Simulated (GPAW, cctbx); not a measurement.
# ZnSe with Al on a Zn site: what bonding does to one electron reflection, worked out

ZnSe with Al on a Zn site, F-43m (no. 216), a = 11.5723 Å, b = 11.5723 Å, c = 11.5723 Å, α = 90.00°, β = 90.00°, γ = 90.00°.

| atom | mult. | x | y | z |
| --- | --- | --- | --- | --- |
| Se1 | 16 | 0.1241 | 0.8759 | 0.8759 |
| Se2 | 16 | 0.1247 | 0.1247 | 0.6247 |
| Zn1 | 24 | 1/4 | 1/4 | 0.5036 |
| Zn2 | 4 | 1/2 | 0 | 0 |
| Al1 | 4 | 0 | 0 | 0 |

The cell is our own: ZnSe with Al on a Zn site, neutral, in a cell of 16 atoms, repeated periodically, so this is a dense ordered array of defects; cell and atoms are relaxed.

A DFT run (GPAW, PBE, 450 eV, 3×3×3 k-points, Fermi–Dirac width 0.1 eV, spin-polarised) gives the static X-ray structure factor of 040 as 161.124 e for the conventional cell; superposed free atoms give 156.405 e. **Problem.** Find the Fourier component V of the crystal potential and the two-beam extinction distance at 80 kV in both cases.

## 1. Geometry

The cell volume is Ω = 1549.76 Å³ and d(040) = 2.8931 Å, so g = 1/d = 0.3456 Å⁻¹.

## 2. The nuclei

Electrons feel nuclei as well as electrons, so the nuclear charges are summed with the same phases.

Phase sums Σ exp(2πi h·x), turned so that the total is real and positive: Se +31.995, Zn -27.967, Al -4.000. Then F_Z = 34 × (+31.995) + 30 × (-27.967) + 13 × (-4.000) = 196.84 e. The electron term has the same sign for this reflection.

## 3. Mott–Bethe

Poisson's equation, term by term, gives V = (e/4πε₀)(F_Z − F)/(πΩg²), with e/4πε₀ = 14.3996 V Å.

The prefactor is 14.3996 × 2.8931²/(π × 1549.76) = 0.02476 V per electron. Free atoms: (196.84 − 156.405) × 0.02476 = 1.001 V. Crystal: (196.84 − 161.124) × 0.02476 = 0.884 V. F changes by +3.02 % and V by -11.7 %: the same 4.72 e is measured against F_Z − F = 40.4 e in place of F = 156.4 e.

## 4. Extinction distance

In the two-beam case ξ = 1/(λU) with U = 2γm₀eV/h², that is ξ = 150.41 V Å²/(γλV).

At 80 kV, λ = 0.04176 Å and γ = 1.1566. Free atoms: ξ = 3112 Å. Crystal: ξ = 3523 Å. The thickness fringes go as sin²(πt/ξ), so the two patterns slip by a quarter of a period when t|1/ξ₁ − 1/ξ₀| = 1/4, at t ≈ 667 nm. Thermal motion, absorption and many-beam coupling, left out here, change a real pattern.

## 5. Answer

V(040) is 0.88 V against 1.00 V, and ξ is 3523 against 3112 Å. Limits: static atoms, two beams.

What the underlying runs cost (AlZn7Se8), on shared hosts:

| program | run | level | atoms | k-mesh | cutoff | hardware | wall time |
| --- | --- | --- | --- | --- | --- | --- | --- |
| GPAW | relaxation | PBE, spin-polarised | 16 | 2×2×2 | 570 eV | 8 MPI ranks of Arm Neoverse V2 | 6.1 min |
| GPAW | SCF and density | PBE, spin-polarised | 16 | 3×3×3 | 450 eV | 8 MPI ranks of Arm Neoverse V2 | 60 s |
| cctbx | structure factors | – | – | – | – | 1 thread of Arm Neoverse V2 | 0.36 s |

Each time is that of one step. Some steps read the files of earlier runs, which need not all be listed here.
